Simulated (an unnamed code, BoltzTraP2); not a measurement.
# Strain and the band edges of CsH (invented, h-BN type)

Wanted: volume and shear deformation potentials of CsH (invented, h-BN type), with elastic constants from the same runs. The cell was relaxed beforehand at this level; its volume lies 19.2 % under that of the starting entry.

Program: the unnamed code. Level of theory: DFT LDA, scalar-relativistic, plane waves, PAW. Results are calculated unless marked as measured.

### Step 1. The structure

Symmetry: P6_3/mmc, No. 194, hexagonal system. Conventional cell: a = 5.093 Å, b = 5.093 Å, c = 6.080 Å, α = 90.00°, β = 90.00°, γ = 120.00°. Nearest to Cs lie 5 H at 2.94 to 3.04 Å. H has 5 Cs at 2.94 to 3.04 Å nearest. Farther neighbours are not listed.

Structure file:

```cif
data_structure
_symmetry_space_group_name_H-M 'P6_3/mmc'
_symmetry_Int_Tables_number 194
_cell_length_a 5.0931
_cell_length_b 5.0931
_cell_length_c 6.0802
_cell_angle_alpha 90.000
_cell_angle_beta 90.000
_cell_angle_gamma 120.000
_cell_volume 136.59
loop_
_atom_site_label
_atom_site_type_symbol
_atom_site_symmetry_multiplicity
_atom_site_Wyckoff_symbol
_atom_site_fract_x
_atom_site_fract_y
_atom_site_fract_z
_atom_site_occupancy
Cs1 Cs 2 c 0.33333 0.66667 0.25000 1
H1 H 2 d 0.66667 0.33333 0.25000 1
```

### Step 2. Tighter thresholds

The runs that follow take small differences, which need a base closer to rest than an ordinary relaxation gives.

input.yaml reads:

```yaml
crystal:
  lattice:
    - [5.093146403, -3.096e-07, 0.0]
    - [-2.5465729333, 4.410794325, 0.0]
    - [0.0, 0.0, 6.0802225475]
  atoms:
    - { symbol: Cs, position: [0.3333333333, 0.6666666667, 0.25] }
    - { symbol: Cs, position: [0.6666666667, 0.3333333333, 0.75] }
    - { symbol: H, position: [0.6666666667, 0.3333333333, 0.25] }
    - { symbol: H, position: [0.3333333333, 0.6666666667, 0.75] }
kpoints:
  mp_grid: { grid: [6, 6, 4] }
hamiltonian:
  xc: lda
scf:
  occupations: { method: fixed }
output:
  forces: true
  stress: true
  eigenvalues: true
relax:
  adjacent_minimum: "off"
  f_tol: 0.001
  max_steps: 60
  cell: { stress_tol: 0.01 }
```

Started as:

```console
> dft run input.yaml --threads 2 --pin off --max-ram 5120MiB --backend cpu --events-out ev --progress --plain --runs-dir out
```

Numbers of over 12 decimals in the logs are rounded to 6 here.

The program printed:

```text
Engine: dft, aarch64-unknown-linux-gnu
Pseudopotentials: kind: paw
Pseudopotential: Cs, paw, valence charge 9, recommended cutoff 420 eV (normal), Cs.paw
Pseudopotential: H, paw, valence charge 1, recommended cutoff 420 eV (normal), H.paw
Functional definition: SPW92
  exchange = slater_x
  correlation = pw_c
Crystal: 4 atoms, lattice volume = 136.591 Å³
Basis set: ecut = 420 eV, 2691 PW (Γ)
[...]
cell:  # Å, volume = 136.6642 Å³
    - [5.094586, -3.097328910540257e-7, 0]
    - [-2.547293, 4.412041, 0]
    - [0, 0, 6.080040]
  atoms:
    - { symbol: Cs, position: [0.333333, 0.666667, 0.250000] }
    - { symbol: Cs, position: [0.666667, 0.333333, 0.750000] }
    - { symbol: H, position: [0.666667, 0.333333, 0.250000] }
    - { symbol: H, position: [0.333333, 0.666667, 0.750000] }
[key lines of the parts left out:]
SCF converged after 5 iterations
Free energy (F): -11041.651064 eV
Fermi energy:    2.710862 eV
P = ⅓ Tr σ = 0.0038 GPa (0.038 kbar)
```

The job ended after 4.3 s (2 threads of Arm Neoverse V1, shared host; peak memory 0.37 GiB).

Little changed from the start: no atom moved by 0.005 Å and no cell edge by 0.1 %.

This step gave:

```
free energy                         : -11041.6511 eV
pressure                            : 0.003793 GPa
energy per atom                     : -2760.4128 eV
volume per atom                     : 34.17 Å³
VBM k                               : 0.3333, 0.3333, -0.5
CBM k                               : 0, 0.3333, 0.25
gap on the ground-state mesh        : 2.558 eV
direct gap on the ground-state mesh : 2.788 eV
```

### Step 3. Effective masses

Central differences along 13 directions give the curvature at each extremum. Two step lengths are used, which the caption names.

input.yaml reads:

```yaml
crystal:
  lattice:
    - [5.0945864297, -3.097e-07, 0.0]
    - [-2.5472929466, 4.4120414248, 0.0]
    - [0.0, 0.0, 6.0800395164]
  atoms:
    - { symbol: Cs, position: [0.3333333333, 0.6666666667, 0.25] }
    - { symbol: Cs, position: [0.6666666667, 0.3333333333, 0.75] }
    - { symbol: H, position: [0.6666666667, 0.3333333333, 0.25] }
    - { symbol: H, position: [0.3333333333, 0.6666666667, 0.75] }
kpoints:
  mp_grid: { grid: [6, 6, 4] }
hamiltonian:
  xc: lda
scf:
  occupations: { method: gaussian, width: 0.01 }
  n_extra_bands: 10
output:
  eigenvalues: true
  eigenstates:
    kpoints:
      - [0.0, 0.337599246, 0.364091684]
      - [0.006486629, 0.334355932, 0.364091684]
      - [0.0, 0.343216831, 0.364091684]
      - [0.0, 0.337599246, 0.371833031]
      - [0.004586739, 0.339278109, 0.364091684]
      - [0.00458674, 0.331333643, 0.364091684]
      - [0.004586739, 0.335305876, 0.369565643]
      - [0.004586739, 0.335305876, 0.358617726]
      [... 98 more points cut here ...]
checkpoint:
  read: start.run
  write: ck
  compress: false
  write_wavefunctions: false
  write_every: 100000
```

The program printed:

```text
[...]
Crystal: 4 atoms, lattice volume = 136.664 Å³
Basis set: ecut = 420 eV, 2691 PW (Γ)
Bands: 20, of which v1, the nominal top of the filled ones, is band 10 counted from 1 (9 counted from 0)
Symmetry: 24 space group operations
[...]
k-points: 21 of 144
[...]
--- Band table (eV; the first three rows and the last of 21) ---
  k-point 0: bands = [... 6 lower, -5.0630, -4.8360, 1.0371, 1.5612, 6.6441, 6.9121, 6.9121, 7.8267, ... 6 higher]
  k-point 1: bands = [... 6 lower, -5.1095, -5.0351, 1.4133, 1.7734, 6.6221, 6.6221, 6.7407, 7.2694, ... 6 higher]
  k-point 2: bands = [... 6 lower, -5.2204, -5.2204, 1.9294, 1.9294, 6.6772, 6.6772, 6.6772, 6.6772, ... 6 higher]
  k-point 20: bands = [... 6 lower, -4.9140, -4.9140, 2.7109, 2.7109, 5.9655, 5.9655, 6.0971, 6.0971, ... 6 higher]
[key lines of the parts left out:]
SCF converged after 2 iterations
Free energy (F): -11041.651064 eV
Fermi energy:    3.989638 eV
```

It took 6.4 s on 2 threads; peak memory 0.39 GiB.

Numbers from this step:

- gap: 2.544 eV
- least direct gap at the extrema: 2.878 eV

Principal masses from central differences at 0.008 and 0.03 1/Å; none where several bands meet, where no mass tensor could be fitted or where the gap at the point is too small for a parabola. Band extrema:

```
      band          point      k1      k2      k3  valleys in the zone  degeneracy  E - E_VBM (eV)  direct gap there (eV)  m1 (m_e)  m2 (m_e)  m3 (m_e)  DOS mass of one valley (m_e)  conductivity mass (m_e)  non-parabolicity (1/eV)
conduction  (0,0.34,0.36)       0  0.3376  0.3641                   12           1           2.544                  2.878     0.804      2.24      6.82                          2.31                     1.63                        -
   valence              H  0.3333  0.3333    -0.5                    2           2               0                  3.255         -         -         -                             -                        -                        -
```

The refined gap is 2.544 eV, 14 meV under the value on the ground-state mesh, which misses an extremum. Spin–orbit coupling is left out, and with these heavy atoms it can move the edges and change the masses.

### Step 4. Strained cell: uniform, +0.5 %

Uniform scaling of the cell gives the volume potentials and the stiffness against it.

The cell differs from the one that the last finished run ended in (a 5.095 → 5.120 Å, b 5.095 → 5.120 Å, c 6.080 → 6.110 Å).

input.yaml reads:

```yaml
crystal:
  lattice:
    - [5.1200593619, -3.113e-07, 0.0]
    - [-2.5600294114, 4.4341016319, 0.0]
    - [0.0, 0.0, 6.1104397139]
  atoms:
    - { symbol: Cs, position: [0.3333333333, 0.6666666667, 0.25] }
    - { symbol: Cs, position: [0.6666666667, 0.3333333333, 0.75] }
    - { symbol: H, position: [0.6666666667, 0.3333333333, 0.25] }
    - { symbol: H, position: [0.3333333333, 0.6666666667, 0.75] }
kpoints:
  mp_grid: { grid: [6, 6, 4] }
hamiltonian:
  xc: lda
scf:
  occupations: { method: gaussian, width: 0.01 }
  n_extra_bands: 8
output:
  forces: true
  stress: true
  eigenvalues: true
  eigenstates:
    kpoints:
      - [-0.337599246, 0.337599246, -0.364091684]
      - [-0.337599246, 0.337599246, 0.364091684]
      - [0.0, -0.337599246, -0.364091684]
      - [0.0, -0.337599246, 0.364091684]
      - [-0.337599246, 0.0, -0.364091684]
      - [-0.337599246, 0.0, 0.364091684]
      - [0.333333333, 0.333333333, 0.5]
  write_potential: true
  volumetric_format: npy
```

The program printed:

```text
[...]
Crystal: 4 atoms, lattice volume = 138.724 Å³
Basis set: ecut = 420 eV, 2727 PW (Γ)
Bands: 18, of which v1, the nominal top of the filled ones, is band 10 counted from 1 (9 counted from 0)
Symmetry: 24 space group operations
[...]
k-points: 21 of 144
[...]
k-point 0: bands = [... 6 lower, -5.1810, -4.9618, 0.9541, 1.4921, 6.5369, 6.8120, 6.8120, 7.7159, ... 4 higher]
  k-point 1: bands = [... 6 lower, -5.2258, -5.1521, 1.3212, 1.6951, 6.5265, 6.5265, 6.6293, 7.1631, ... 4 higher]
  k-point 2: bands = [... 6 lower, -5.3326, -5.3326, 1.8335, 1.8335, 6.5804, 6.5804, 6.5804, 6.5804, ... 4 higher]
  k-point 20: bands = [... 6 lower, -5.0373, -5.0373, 2.6010, 2.6010, 5.8610, 5.8610, 5.9848, 5.9848, ... 4 higher]
[key lines of the parts left out:]
SCF converged after 6 iterations
Free energy (F): -11041.650251 eV
Fermi energy:    3.886376 eV
P = ⅓ Tr σ = -0.1309 GPa (-1.309 kbar)
```

Wall time 2.3 s (2 threads); peak memory 0.36 GiB.

From the run's Fermi level; bands 1 to 10 are filled. Levels at the listed points:

```
     k1       k2       k3  band 8 (eV)  band 9 (eV)  band 10 (eV)  band 11 (eV)  band 12 (eV)  band 13 (eV)
-0.3376   0.3376  -0.3641        -8.95       -1.703        -1.607         1.271         1.585         3.292
-0.3376   0.3376   0.3641        -8.95       -1.703        -1.607         1.271         1.585         3.292
      0  -0.3376  -0.3641        -8.95       -1.703        -1.607         1.271         1.585         3.292
      0  -0.3376   0.3641        -8.95       -1.703        -1.607         1.271         1.585         3.292
-0.3376        0  -0.3641        -8.95       -1.703        -1.607         1.271         1.585         3.292
-0.3376        0   0.3641        -8.95       -1.703        -1.607         1.271         1.585         3.292
 0.3333   0.3333      0.5       -8.924       -1.285        -1.285         1.975         1.975         2.098
```

The pressure is -0.13 GPa.

The run ends at a pressure of -0.13 GPa.

### Step 5. Strained cell: uniform, -0.5 %

The same strain reversed: the difference of the two runs gives the linear term.

The cell differs from the one that the last finished run ended in (a 5.120 → 5.069 Å, b 5.120 → 5.069 Å, c 6.110 → 6.050 Å).

Edit input.yaml of step 4 so:

```diff
@@ -2,5 +2,5 @@
   lattice:
-    - [5.1200593619, -3.113e-07, 0.0]
-    - [-2.5600294114, 4.4341016319, 0.0]
-    - [0.0, 0.0, 6.1104397139]
+    - [5.0691134976, -3.082e-07, 0.0]
+    - [-2.5345564819, 4.3899812177, 0.0]
+    - [0.0, 0.0, 6.0496393188]
   atoms:
```

The program printed:

```text
[...]
Crystal: 4 atoms, lattice volume = 134.625 Å³
Basis set: ecut = 420 eV, 2667 PW (Γ)
Bands: 18, of which v1, the nominal top of the filled ones, is band 10 counted from 1 (9 counted from 0)
Symmetry: 24 space group operations
[...]
k-points: 21 of 144
[...]
k-point 0: bands = [... 6 lower, -4.9431, -4.7081, 1.1224, 1.6315, 6.7527, 7.0140, 7.0140, 7.9394, ... 4 higher]
  k-point 1: bands = [... 6 lower, -4.9914, -4.9164, 1.5079, 1.8531, 6.7192, 6.7192, 6.8537, 7.3775, ... 4 higher]
  k-point 2: bands = [... 6 lower, -5.1065, -5.1065, 2.0276, 2.0276, 6.7758, 6.7758, 6.7758, 6.7758, ... 4 higher]
  k-point 20: bands = [... 6 lower, -4.7886, -4.7886, 2.8233, 2.8233, 6.0722, 6.0722, 6.2115, 6.2115, ... 4 higher]
[key lines of the parts left out:]
SCF converged after 6 iterations
Free energy (F): -11041.650122 eV
Fermi energy:    4.095143 eV
P = ⅓ Tr σ = 0.1465 GPa (1.465 kbar)
```

Elapsed: 2.4 s, on 2 threads; peak memory 0.36 GiB.

From the run's Fermi level; bands 1 to 10 are filled. Levels at the listed points:

```
     k1       k2       k3  band 8 (eV)  band 9 (eV)  band 10 (eV)  band 11 (eV)  band 12 (eV)  band 13 (eV)
-0.3376   0.3376  -0.3641       -8.913         -1.7        -1.619         1.258         1.582         3.303
-0.3376   0.3376   0.3641       -8.913         -1.7        -1.619         1.258         1.582         3.303
      0  -0.3376  -0.3641       -8.913         -1.7        -1.619         1.258         1.582         3.303
      0  -0.3376   0.3641       -8.913         -1.7        -1.619         1.258         1.582         3.303
-0.3376        0  -0.3641       -8.913         -1.7        -1.619         1.258         1.582         3.303
-0.3376        0   0.3641       -8.913         -1.7        -1.619         1.258         1.582         3.303
 0.3333   0.3333      0.5       -8.884       -1.272        -1.272         1.977         1.977         2.116
```

The pressure is 0.15 GPa.

The run ends at a pressure of 0.15 GPa.

### Step 6. Strained cell: along x, +0.5 %

A stretch along x gives the potentials and stresses for that axis.

The cell differs from the one that the last finished run ended in (a 5.069 → 5.120 Å, b 5.069 → 5.101 Å, c 6.050 → 6.080 Å).

Edit input.yaml of step 5 so:

```diff
@@ -2,5 +2,5 @@
   lattice:
-    - [5.0691134976, -3.082e-07, 0.0]
-    - [-2.5345564819, 4.3899812177, 0.0]
-    - [0.0, 0.0, 6.0496393188]
+    - [5.1200593619, -3.097e-07, 0.0]
+    - [-2.5600294114, 4.4120414248, 0.0]
+    - [0.0, 0.0, 6.0800395164]
   atoms:
@@ -32 +32,5 @@
   volumetric_format: npy
+relax:
+  adjacent_minimum: "off"
+  f_tol: 0.002
+  max_steps: 30
```

The program printed:

```text
[...]
--- Relaxed structure (2 steps of the walk, 2 accepted, 0 SCFs on fresh bases) ---
  F+E_penalty+E_count = -11041.65095496 eV   max|allowed force component| = 1.975e-3 eV/Å
  atoms:
    - { symbol: Cs, position: [0.332645, 0.665290, 0.250000] }
    - { symbol: Cs, position: [0.667355, 0.334710, 0.750000] }
    - { symbol: H, position: [0.666848, 0.333696, 0.250000] }
    - { symbol: H, position: [0.333152, 0.666304, 0.750000] }
[key lines of the parts left out:]
SCF converged after 4 iterations
Free energy (F): -11041.650955 eV
Fermi energy:    3.953901 eV
P = ⅓ Tr σ = -0.0387 GPa (-0.387 kbar)
```

Run time: 6.3 s. Hardware: 2 threads; peak memory 0.4 GiB.

Relaxation path:

```
step  energy less that of the first step (eV)  largest force component (eV/Å)
   1                                   0.0000                          0.0076
   2                                   0.0000                          0.0020
```

Forces are held to the 8 operations that the run works with; a distortion that breaks them can't arise in this run.

The relaxed structure:

```
Cs H
1.0
     5.12006    0.00000    0.00000
    -2.56003    4.41204    0.00000
     0.00000    0.00000    6.08004
Cs H
2 2
Direct
  0.33264 0.66529 0.25000
  0.66736 0.33471 0.75000
  0.66685 0.33370 0.25000
  0.33315 0.66630 0.75000
```

From the run's Fermi level; bands 1 to 10 are filled. Levels at the listed points:

```
     k1       k2       k3  band 8 (eV)  band 9 (eV)  band 10 (eV)  band 11 (eV)  band 12 (eV)  band 13 (eV)
-0.3376   0.3376  -0.3641       -8.934       -1.698        -1.606         1.265         1.586         3.296
-0.3376   0.3376   0.3641       -8.934       -1.698        -1.606         1.265         1.586         3.296
      0  -0.3376  -0.3641       -8.937         -1.7        -1.611         1.272         1.587          3.28
      0  -0.3376   0.3641       -8.937         -1.7        -1.611         1.272         1.587          3.28
-0.3376        0  -0.3641       -8.934       -1.698        -1.606         1.265         1.586         3.296
-0.3376        0   0.3641       -8.934       -1.698        -1.606         1.265         1.586         3.296
 0.3333   0.3333      0.5       -8.907       -1.278        -1.278         1.976         1.976         2.108
```

### Step 7. Strained cell: along x, -0.5 %

The opposite sign, so that central differences cancel the even orders.

The cell differs from the one that the last finished run ended in (a 5.120 → 5.069 Å, b 5.101 → 5.088 Å, γ 120.1 → 119.9°).

Edit input.yaml of step 6 so:

```diff
@@ -2,4 +2,4 @@
   lattice:
-    - [5.1200593619, -3.097e-07, 0.0]
-    - [-2.5600294114, 4.4120414248, 0.0]
+    - [5.0691134976, -3.097e-07, 0.0]
+    - [-2.5345564819, 4.4120414248, 0.0]
     - [0.0, 0.0, 6.0800395164]
```

The program printed:

```text
[...]
Crystal: 4 atoms, lattice volume = 135.981 Å³
Basis set: ecut = 420 eV, 2675 PW (Γ)
Bands: 18, of which v1, the nominal top of the filled ones, is band 10 counted from 1 (9 counted from 0)
Symmetry: 8 space group operations
[...]
k-points: 39 of 144
[...]
--- Relaxed structure (3 steps of the walk, 3 accepted, 0 SCFs on fresh bases) ---
  F+E_penalty+E_count = -11041.65089307 eV   max|allowed force component| = 1.657e-4 eV/Å
  atoms:
    - { symbol: Cs, position: [0.333850, 0.667700, 0.25] }
    - { symbol: Cs, position: [0.666150, 0.332300, 0.750000] }
    - { symbol: H, position: [0.666459, 0.332918, 0.25] }
    - { symbol: H, position: [0.333541, 0.667082, 0.750000] }
[key lines of the parts left out:]
SCF converged after 3 iterations
Free energy (F): -11041.650893 eV
Fermi energy:    4.021823 eV
P = ⅓ Tr σ = 0.0472 GPa (0.472 kbar)
```

The job ended after 8.6 s (2 threads; peak memory 0.4 GiB; 17 s of CPU time).

Hardly anything moved in the relaxation; the energy changed by under 0.2 meV an atom.

From the run's Fermi level; bands 1 to 10 are filled. Levels at the listed points:

```
     k1       k2       k3  band 8 (eV)  band 9 (eV)  band 10 (eV)  band 11 (eV)  band 12 (eV)  band 13 (eV)
-0.3376   0.3376  -0.3641       -8.925       -1.701        -1.616         1.269         1.585         3.303
-0.3376   0.3376   0.3641       -8.925       -1.701        -1.616         1.269         1.585         3.303
      0  -0.3376  -0.3641       -8.923       -1.699        -1.612         1.262         1.583         3.319
      0  -0.3376   0.3641       -8.923       -1.699        -1.612         1.262         1.583         3.319
-0.3376        0  -0.3641       -8.925       -1.701        -1.616         1.269         1.585         3.303
-0.3376        0   0.3641       -8.925       -1.701        -1.616         1.269         1.585         3.303
 0.3333   0.3333      0.5       -8.896       -1.276        -1.276         1.979         1.979          2.11
```

(Continued in part 2 of 2.)

[Launcher and loader lines and one remark on files are left out of these logs.]

[Logs are printed without paths, hosts, clocks, repeated set-up lines and the standing remarks that a program may print on its own settings, such as how far it seeks lower states.]

[Hosts, paths, dates, database ids (printed as entryN), source tags and the programs' standing remarks are cut or masked in the printed files.]
